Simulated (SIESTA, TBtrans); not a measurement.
# 17 atomic layers of ZnSe(001), Se-terminated, between Ag(100) leads (relaxed at zero bias, lead layers held): electron transport, part 2 of 2

Which level of theory is enough for the transmission of 17 atomic layers of ZnSe(001), Se-terminated, between Ag(100) leads (relaxed at zero bias, lead layers held)? The current runs along the third cell vector; the first and last atoms are layers of the leads.

SIESTA 5.4.2 and TBtrans 5.4.2; PBE, numerical atomic orbitals (DZP), PseudoDojo norm-conserving files converted to PSML; other levels are named step by step (the session's first sound run).

So far, transmission at the Fermi level: step 5 (T(E) at 0 V, case PBE, DZP, periodic) 4.4e-4. Also open channels of the lead: step 5 1.84.

### 6. The junction at zero bias, case basis SZP

This step: PBE, numerical atomic orbitals (SZP), PseudoDojo norm-conserving files converted to PSML; periodic run of the junction (SIESTA 5.4.2).

Changed here: basis SZP. A smaller basis is cheaper as a rule and a larger one more complete; the conductance shows what that is worth. The electrode was run again at this level first.

Input file DEV.fdf:

```
SystemLabel DEV
NumberOfAtoms 43
NumberOfSpecies 3
%block ChemicalSpeciesLabel
  1 47 Ag
  2 34 Se
  3 30 Zn
%endblock ChemicalSpeciesLabel
LatticeConstant 1.0 Ang
%block LatticeVectors
  4.150000 0.000000 0.000000
  0.000000 4.150000 0.000000
  0.000000 0.000000 50.943762
%endblock LatticeVectors
AtomicCoordinatesFormat Ang
%block AtomicCoordinatesAndAtomicSpecies
  0.000000 0.000000 1.037500 1
  2.075000 2.075000 1.037500 1
  2.075000 0.000000 3.112500 1
  0.000000 2.075000 3.112500 1
  0.000000 0.000000 5.187500 1
  2.075000 2.075000 5.187500 1
  2.075000 0.000000 7.262500 1
  0.000000 2.075000 7.262500 1
  0.000000 -0.000000 9.305215 1
  2.075000 2.075000 9.307411 1
  2.075000 0.000000 11.285805 1
  0.000000 2.075000 11.438371 1
  -0.000000 -0.000000 13.242958 2
  2.075000 0.000000 14.662448 3
  2.075000 2.075000 16.030171 2
  -0.000000 2.075000 17.417026 3
  0.000000 0.000000 18.812349 2
  2.075000 0.000000 20.216119 3
  2.075000 2.075000 21.621820 2
  -0.000000 2.075000 23.029486 3
  0.000000 0.000000 24.433532 2
  2.075000 -0.000000 25.840093 3
  2.075000 2.075000 27.245302 2
  0.000000 2.075000 28.651248 3
  0.000000 -0.000000 30.056525 2
  2.075000 -0.000000 31.452071 3
  2.075000 2.075000 32.839900 2
  -0.000000 2.075000 34.209615 3
  -0.000000 0.000000 35.618616 2
  2.075000 -0.000000 37.427402 1
  0.000000 2.075000 37.583033 1
  0.000000 -0.000000 39.567300 1
  2.075000 2.075000 39.566138 1
  2.075000 0.000000 41.619710 1
  0.000000 2.075000 41.621368 1
  0.000000 0.000000 43.681262 1
  2.075000 2.075000 43.681262 1
  2.075000 0.000000 45.756262 1
  0.000000 2.075000 45.756262 1
  0.000000 0.000000 47.831262 1
  2.075000 2.075000 47.831262 1
  2.075000 0.000000 49.906262 1
  0.000000 2.075000 49.906262 1
%endblock AtomicCoordinatesAndAtomicSpecies
XC.Functional GGA
XC.Authors PBE
PAO.BasisSize SZP
PAO.EnergyShift 0.01 Ry
PAO.SplitNorm 0.15
Mesh.Cutoff 300 Ry
ElectronicTemperature 300 K
Spin non-polarized
MaxSCFIterations 200
SCF.MustConverge true
SCF.DM.Tolerance 0.0001
SCF.H.Tolerance 0.001 eV
SCF.Mixer.Method Pulay
SCF.Mixer.Weight 0.05
SCF.Mixer.History 10
WriteMullikenPop 1
%block kgrid.MonkhorstPack
  6 0 0 0.0
  0 6 0 0.0
  0 0 2 0.0
%endblock kgrid.MonkhorstPack
%block TS.Elecs
  Left
  Right
%endblock TS.Elecs
%block TS.Elec.Left
  HS ELEC.TSHS
  DM-init bulk
  chemical-potential Left
  semi-inf-direction -A3
  electrode-position 1
  bulk true
  Eta 0.0001 eV
  Out-of-core true
  tbt.Out-of-core false
%endblock TS.Elec.Left
%block TS.Elec.Right
  HS ELEC.TSHS
  DM-init bulk
  chemical-potential Right
  semi-inf-direction +A3
  electrode-position end -1
  bulk true
  Eta 0.0001 eV
  Out-of-core true
  tbt.Out-of-core false
%endblock TS.Elec.Right
%block TS.ChemPots
  Left
  Right
%endblock TS.ChemPots
%block TS.ChemPot.Left
  mu V/2
  contour.eq
    begin
      C-Left
      T-Left
    end
%endblock TS.ChemPot.Left
%block TS.Contour.C-Left
  part circle
  from -150.0 eV + V/2 to -10 kT + V/2
  points 40
  method g-legendre
%endblock TS.Contour.C-Left
%block TS.Contour.T-Left
  part tail
  from prev to inf
  points 10
  method g-fermi
%endblock TS.Contour.T-Left
%block TS.ChemPot.Right
  mu -V/2
  contour.eq
    begin
      C-Right
      T-Right
    end
%endblock TS.ChemPot.Right
%block TS.Contour.C-Right
  part circle
  from -150.0 eV - V/2 to -10 kT - V/2
  points 40
  method g-legendre
%endblock TS.Contour.C-Right
%block TS.Contour.T-Right
  part tail
  from prev to inf
  points 10
  method g-fermi
%endblock TS.Contour.T-Right
TS.Elecs.Neglect.Principal true
TS.Contours.Eq.Pole 2.5 eV
%block TS.Contours.nEq
  neq
%endblock TS.Contours.nEq
%block TS.Contour.nEq.neq
  part line
  from -|V|/2 - 5 kT to |V|/2 + 5 kT
  delta 0.02 eV
  method mid-rule
%endblock TS.Contour.nEq.neq
Diag.ParallelOverK true
SaveElectrostaticPotential true
DM.UseSaveDM true
SolutionMethod diagon
TS.HS.Save true
```

Run with:

```
$ OMP_NUM_THREADS=1 mpirun -n 4 siesta DEV.fdf > szp.scf0.out
```

The job ended after 6.4 min (4 MPI ranks of Arm Neoverse V1, shared host; peak memory 1.3 GiB).

Numbers from this step:

```yaml
free_energy: -184808.7959 eV
fermi_energy: -2.145 eV
orbitals: 568
lead_step: -0.01899 eV
```

Counted from each run's Fermi level, the end layer's on-site energies lie 0.019 eV from those of the bulk electrode, a small step on average.

### 7. Transmission at zero bias, case basis SZP

This step: PBE, numerical atomic orbitals (SZP), PseudoDojo norm-conserving files converted to PSML; Hamiltonian of the periodic cell between leads' self-energies (TBtrans 5.4.2).

Input file TBT.fdf:

```
TS.Voltage 0 eV
TBT.HS DEV.TSHS
%block TBT.k
  12 0 0 0.0
  0 12 0 0.0
  0 0 1 0.0
%endblock TBT.k
%block TBT.Contour.line
  from -1.02 eV to 1.02 eV
  delta 0.04 eV
  method mid-rule
%endblock TBT.Contour.line
TBT.T.Bulk true
TBT.DOS.Gf true
TBT.T.Eig 0
TBT.Elecs.Eta 0.0001 eV
%include DEV.fdf
```

Run with:

```
$ OMP_NUM_THREADS=1 mpirun -n 4 tbtrans TBT.fdf > szp.tbt0.out
```

Wall time 2.5 min (4 MPI ranks); peak memory 0.2 GiB.

Numbers from this step:

```
transmission at the Fermi level : 2.76e-6
conductance                     : 2.79e-6 G₀
conductance per area            : 1.25e9 S/m²
thermopower                     : 9.580 μV/K
```

One spin. Transmission against energy, zero at the Fermi level:

```csv
energy (eV),transmission
-1.000,5.7e-4
-0.920,0.00444
-0.880,2.0e-4
-0.800,7.4e-5
-0.720,4.9e-5
-0.640,2.5e-5
-0.600,1.9e-5
-0.520,1.2e-5
-0.440,8.6e-6
-0.360,6.3e-6
-0.320,5.6e-6
-0.240,4.4e-6
-0.160,3.6e-6
-0.120,3.3e-6
-0.040,2.9e-6
0.000,2.8e-6
0.040,2.6e-6
0.120,2.5e-6
0.160,2.4e-6
0.240,2.3e-6
0.320,2.4e-6
0.360,2.4e-6
0.440,2.5e-6
0.520,2.7e-6
0.600,2.9e-6
0.640,3.1e-6
0.720,3.5e-6
0.800,4.2e-6
0.880,5.0e-6
0.920,5.6e-6
1.000,7.0e-6
```

The conductance is 2.8e-6 G0, 0.0062 times that of the case PBE, DZP, periodic. The thermopower is positive, since T(E) falls through the Fermi level. Per area that is a resistance of 797 Ω µm².

### 8. Levels compared

This step: transmission of one junction over levels of basis, functional and code, with cost (SIESTA post-processed).

The levels are set side by side. They share one geometry, unless a row names other leads, so they differ by the settings that each row names.

Times from shared hosts. Ladder, by row:

```
             level  program  T at E_F, sum over listed spins  conductance (G0)  r.m.s. of T(E) from the first row  core-minutes, all zero-bias steps
PBE, DZP, periodic  TBtrans                          4.38e-4           4.48e-4                                  0                               95.1
         basis SZP  TBtrans                          2.76e-6           2.79e-6                           0.009452                              36.42
```

1e-10 stands for smaller values and for energies where a level's lead has no channel. The transmission by energy, zero at the Fermi level:

| energy (eV) | PBE, DZP, periodic | basis SZP |
| --- | --- | --- |
| -1.000 | 0.00242 | 5.7e-4 |
| -0.920 | 0.0170 | 0.00444 |
| -0.800 | 8.3e-4 | 7.4e-5 |
| -0.720 | 5.8e-4 | 4.9e-5 |
| -0.600 | 4.0e-4 | 1.9e-5 |
| -0.520 | 3.4e-4 | 1.2e-5 |
| -0.440 | 3.0e-4 | 8.6e-6 |
| -0.320 | 2.8e-4 | 5.6e-6 |
| -0.240 | 2.9e-4 | 4.4e-6 |
| -0.160 | 3.1e-4 | 3.6e-6 |
| -0.040 | 3.9e-4 | 2.9e-6 |
| 0.000 | 4.4e-4 | 2.8e-6 |
| 0.040 | 5.0e-4 | 2.6e-6 |
| 0.160 | 8.0e-4 | 2.4e-6 |
| 0.240 | 0.00123 | 2.3e-6 |
| 0.320 | 0.00205 | 2.4e-6 |
| 0.440 | 0.00490 | 2.5e-6 |
| 0.520 | 0.00723 | 2.7e-6 |
| 0.600 | 0.00760 | 2.9e-6 |
| 0.720 | 0.00952 | 3.5e-6 |
| 0.800 | 0.0212 | 4.2e-6 |
| 0.880 | 0.0301 | 5.0e-6 |
| 0.920 | 0.0248 | 5.6e-6 |
| 1.000 | 0.0191 | 7.0e-6 |

### 9. What came out

```
conductance, PBE, DZP, periodic                                                      : 4.5e-4 G₀
conductance, basis SZP                                                               : 2.8e-6 G₀
largest force component left on a free atom in the relaxation shown, at its settings : 0.0868 eV/Å
```

What this shows: The conductance is 4.5e-4 G0 by PBE, DZP, periodic and spans 2.8e-6 (basis SZP) to 4.5e-4 G0 (PBE, DZP, periodic) over the 2 levels of the ladder counted here; side tests aren't counted. So the choice decides the result. In the case PBE, DZP, periodic the junction passes 0.024 % of what the lead's channels allow, which is tunnelling. Among rungs that give a conductance the cost spans 36 to 95 core-minutes on shared hosts, where costs within about 30 % count as alike and the number of cycles enters too; no other level comes within 10 % of the conductance by PBE, DZP, periodic. The transverse mesh and the energy step were not refined, so the conductance is not shown to be converged. The barrier is strained to the lead's lattice, with one termination and registry; semilocal functionals give it too small a gap. Of the session's 8 records, 1 is not shown: repeated electrode runs and relaxations, cycles of the same form as earlier ones, some side tests of settings, or summaries that rest on unsound runs.

[Logs are printed without paths, hosts, clocks, repeated set-up lines and the standing remarks that a program may print on its own settings, such as how far it seeks lower states.]

[Hosts, paths, dates, database ids (printed as entryN), source tags and the programs' standing remarks are cut or masked in the printed files.]
